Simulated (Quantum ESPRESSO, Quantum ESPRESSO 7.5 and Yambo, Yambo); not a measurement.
## BP (honeycomb monolayer): G0W0 with Yambo, start to end

Aim: the G0W0 gap of BP (honeycomb monolayer) on PBE, step by step.

Method: PBE and many-body steps on it, plane waves, in Quantum ESPRESSO 7.5 and Yambo 5.3.0.

This is a report of a sequence of runs, with most program output left out.

**1. The starting structure**

The cell holds 2 atoms: 1 B and 1 P. Its edges and angles: a = 3.213 Å, b = 3.213 Å, c = 14.000 Å, α = 90.0°, β = 90.0°, γ = 120.0°. Vacuum lies along c.

The structure was relaxed with PBE. The runs that relaxed it are not among those shown.

**2. Ground state**

This step: Quantum ESPRESSO 7.5; DFT, PBE, plane waves, norm-conserving pseudopotentials.

The ground-state density comes first.

Input file pw.in:

```
&control
  calculation = 'scf'
  prefix = 'x'
  outdir = 'o'
  pseudo_dir = 'pseudo'
/
&system
  ibrav = 0
  nat = 2
  ntyp = 2
  ecutwfc = 68.0
  nbnd = 9
  force_symmorphic = .true.
/
&electrons
  conv_thr = 1e-10
  electron_maxstep = 80
  mixing_beta = 0.5
/
ATOMIC_SPECIES
  B 10.81 B.upf
  P 30.974 P.upf
CELL_PARAMETERS angstrom
  3.2130031113 0.0000000002 0.0000000000
  -1.6065015558 2.7825423167 0.0000000000
  0.0000000000 0.0000000000 14.0000000000
ATOMIC_POSITIONS crystal
  B 0.3333333333 0.6666666667 0.5000000000
  P 0.6666666667 0.3333333333 0.5000000000
K_POINTS automatic
  12 12 1 0 0 0
```

Started as:

```console
$ OMP_NUM_THREADS=1 mpirun -n 4 pw.x -nk 4 -in pw.in > pw.out
```

It took 6.5 s on 4 MPI ranks of Arm Neoverse V1, shared host; peak memory 0.39 GiB; 26 s of CPU time.

This step gave:

```yaml
total_energy: -268.5435 eV
gap: 0.8986 eV
k_of_the_valence_top: 0.3333, 0.3333, 0
k_of_the_conduction_bottom: 0.3333, 0.3333, 0
least_direct_gap: 0.8986 eV
```

The gap is direct, at (0.333, 0.333, 0.000).

**3. Bands along the symmetry lines**

Levels along a band path, at the cheap level, show where the edges lie and whether the meshes to come will hold them.

Input file pw.in:

```
&control
  calculation = 'bands'
  prefix = 'x'
  outdir = 'o'
  pseudo_dir = 'pseudo'
/
&system
  ibrav = 0
  nat = 2
  ntyp = 2
  ecutwfc = 68.0
  nbnd = 10
  force_symmorphic = .true.
/
&electrons
  conv_thr = 1e-9
  electron_maxstep = 80
  diago_full_acc = .true.
  diago_thr_init = 5e-6
/
ATOMIC_SPECIES
  B 10.81 B.upf
  P 30.974 P.upf
CELL_PARAMETERS angstrom
  3.2130031113 0.0000000002 0.0000000000
  -1.6065015558 2.7825423167 0.0000000000
  0.0000000000 0.0000000000 14.0000000000
ATOMIC_POSITIONS crystal
  B 0.3333333333 0.6666666667 0.5000000000
  P 0.6666666667 0.3333333333 0.5000000000
K_POINTS crystal
  25
  0.00000000 0.00000000 0.00000000 1
  0.06250000 0.00000000 0.00000000 1
  0.12500000 0.00000000 0.00000000 1
  0.18750000 0.00000000 0.00000000 1
  0.25000000 0.00000000 0.00000000 1
  0.31250000 0.00000000 0.00000000 1
  0.37500000 0.00000000 0.00000000 1
  0.43750000 0.00000000 0.00000000 1
  0.50000000 0.00000000 0.00000000 1
  0.47916667 0.04166667 0.00000000 1
  0.45833333 0.08333333 0.00000000 1
  0.43750000 0.12500000 0.00000000 1
  0.41666666 0.16666666 0.00000000 1
  0.39583333 0.20833333 0.00000000 1
  0.37500000 0.25000000 0.00000000 1
  0.35416666 0.29166666 0.00000000 1
  0.33333333 0.33333333 0.00000000 1
  0.29166666 0.29166666 0.00000000 1
  0.25000000 0.25000000 0.00000000 1
  0.20833333 0.20833333 0.00000000 1
  0.16666666 0.16666666 0.00000000 1
  0.12500000 0.12500000 0.00000000 1
  0.08333333 0.08333333 0.00000000 1
  0.04166667 0.04166667 0.00000000 1
  0.00000000 0.00000000 0.00000000 1
```

Wall time 4.3 s (4 MPI ranks); peak memory 0.31 GiB; 17 s of CPU time.

Numbers from this step:

| Quantity | Value |
| --- | --- |
| gap | 0.8986 eV |
| k of the valence top | 0.3333, 0.3333, 0 |
| k of the conduction bottom | 0.3333, 0.3333, 0 |
| least direct gap | 0.8986 eV |

The gap is 0.899 eV, as in the run before at this level.

Electronic bands along the path, in eV, zero at the top of the highest filled band; v1 is the highest filled band, c1 the lowest empty one:

```
  point      v4     v3     v2     v1    c1    c2    c3    c4
      Γ  -13.69  -4.14  -1.67  -1.67  3.76  4.66  4.66  5.08
halfway  -12.76  -4.97  -3.13  -2.86  3.54  4.96  5.12  6.26
      M  -10.90  -8.32  -3.65  -1.05  1.48  2.84  7.84  8.78
halfway  -10.66  -8.12  -5.00  -0.71  1.39  4.83  7.55  8.05
      K  -10.26  -7.91  -6.26   0.00  0.90  6.40  7.27  8.46
halfway  -12.46  -5.29  -3.79  -2.80  4.55  4.83  5.39  6.45
      Γ  -13.69  -4.14  -1.67  -1.67  3.76  4.66  4.66  5.08
```

**4. Empty states on the mesh, 9×9×1 mesh, 119 bands**

The sums over transitions need many empty states on a uniform mesh; this step solves for them.

Input file pw.in:

```
&control
  calculation = 'nscf'
  prefix = 'x'
  outdir = 'o'
  pseudo_dir = 'pseudo'
/
&system
  ibrav = 0
  nat = 2
  ntyp = 2
  ecutwfc = 68.0
  nbnd = 119
  force_symmorphic = .true.
/
&electrons
  conv_thr = 1e-9
  electron_maxstep = 80
  diago_full_acc = .true.
  diago_thr_init = 5e-6
/
ATOMIC_SPECIES
  B 10.81 B.upf
  P 30.974 P.upf
CELL_PARAMETERS angstrom
  3.2130031113 0.0000000002 0.0000000000
  -1.6065015558 2.7825423167 0.0000000000
  0.0000000000 0.0000000000 14.0000000000
ATOMIC_POSITIONS crystal
  B 0.3333333333 0.6666666667 0.5000000000
  P 0.6666666667 0.3333333333 0.5000000000
K_POINTS automatic
  9 9 1 0 0 0
```

Run time: 23 s. Hardware: 4 MPI ranks; peak memory 0.6 GiB; 90 s of CPU time.

This step gave:

```
gap                                                           : 0.8986 eV
k of the valence top                                          : 0.3333, 0.3333, 0
k of the conduction bottom                                    : 0.3333, 0.3333, 0
least direct gap                                              : 0.8986 eV
k points computed                                             : 12
lowest point of the top converged band, above the valence top : 53.8426 eV
```

On this mesh the gap is 0.899 eV.

**5. Conversion and set-up**

This step: Yambo 5.3.0; conversion and set-up on PBE, plane waves, norm-conserving pseudopotentials.

The states are converted to the many-body program's format and the q mesh is built.

Started as:

```console
$ (cd o/x.save; p2y > p2y.log; mv SAVE ../..); yambo > setup.log
```

**6. Screening and self-energy, 9×9×1 mesh, 119 bands, screening to 176.9 eV**

Now the one-shot GW correction: screening in the RPA, then the self-energy of the levels asked for.

This step: G0W0 on PBE, plane waves, norm-conserving pseudopotentials.

Input file gw1.in:

```
HF_and_locXC
gw0
dyson
ppa
em1d
rim_cut
rim_w
RandQpts= 3000000
RandGvec= 100 RL
CUTGeo= "slab z"
RandGvecW= 9 RL
EXXRLvcs= 68 Ry
VXCRLvcs= 272 Ry
Chimod= "HARTREE"
% BndsRnXp
 1 | 119 |
%
NGsBlkXp= 13 Ry
% LongDrXp
 1 | 1 | 0 |
%
% GbndRnge
 1 | 119 |
%
DysSolver= "n"
ExtendOut
PPAPntXp= 27.21138 eV
% QPkrange
 1 | 12 | 3 | 7 |
%
```

Started as:

```console
$ OMP_NUM_THREADS=1 mpirun -n 4 yambo -F gw1.in -J gw1 -C gw1 > gw1.log
```

Numbers from this step:

* G0W0 gap on the mesh: 1.922 eV
* starting gap on the mesh: 0.8986 eV
* k of the valence top: 0.3333, 0.3333, 0
* k of the conduction bottom: 0.3333, 0.3333, 0
* least direct G0W0 gap on the computed points: 1.922 eV
* Z at the valence top: 0.7180
* Z at the conduction bottom: 0.7183

The gap on the mesh goes from 0.90 eV to 1.92 eV, a correction of +1.02 eV.

Limits: finite bands, cutoff and mesh. v1 is the top filled band, c1 the lowest empty one. Levels before and after the correction, in eV, zero at the valence-band top of each column:

```csv
,conduction bottom,valence top
Kohn-Sham,0.90,0.00
G0W0,1.92,0.00
```

```
                        level  energy (eV)
Kohn-Sham  (0.333 0.333 0) v2       -6.265
Kohn-Sham  (0.333 0.333 0) v1        0.000
Kohn-Sham  (0.333 0.333 0) c1        0.899
Kohn-Sham  (0.333 0.333 0) c2        6.397
Kohn-Sham  (0.333 0.333 0) c3        7.272
     G0W0  (0.333 0.333 0) v2       -6.435
     G0W0  (0.333 0.333 0) v1        0.000
     G0W0  (0.333 0.333 0) c1        1.922
     G0W0  (0.333 0.333 0) c2        7.338
     G0W0  (0.333 0.333 0) c3        8.620
```

**7. Where the time went**

Times are wall times on the hardware named with each run, good to a factor of about two.

| step | time | memory (GiB) |
| --- | --- | --- |
| ground state | 6.5 s | 0.39 |
| bands along the symmetry lines | 4.3 s | 0.31 |
| empty states on the mesh | 23 s | 0.6 |

**8. Outcome**

```
PBE gap              : 0.90 eV, direct
G0W0 gap on the mesh : 1.92 eV
GW settings          : 9×9×1 mesh, 119 bands, screening to 176.9 eV, Godby-Needs plasmon pole
known limits         : not at the basis limit
```

**Reading.** G0W0 moves the gap on the mesh from 0.90 eV to 1.92 eV (+1.02 eV), with Z of 0.72 and 0.72 at the edges. The dearest step here is «screening and self-energy». Bands and cutoff are finite, so the gap is not at the basis limit. The miss can reach some tenths of an eV and take either sign; the mesh is an error of its own.

[Paths, hosts, dates, memory and timing lines, banners, echoed tables and standing remarks are left out of the program output.]

[Logs are printed without paths, hosts, clocks, repeated set-up lines and the standing remarks that a program may print on its own settings, such as how far it seeks lower states.]

[Runs of the session that timed out or met a known fault of the program may be left out.]

[Hosts, paths, dates, database ids (printed as entryN), source tags and the programs' standing remarks are cut or masked in the printed files.]
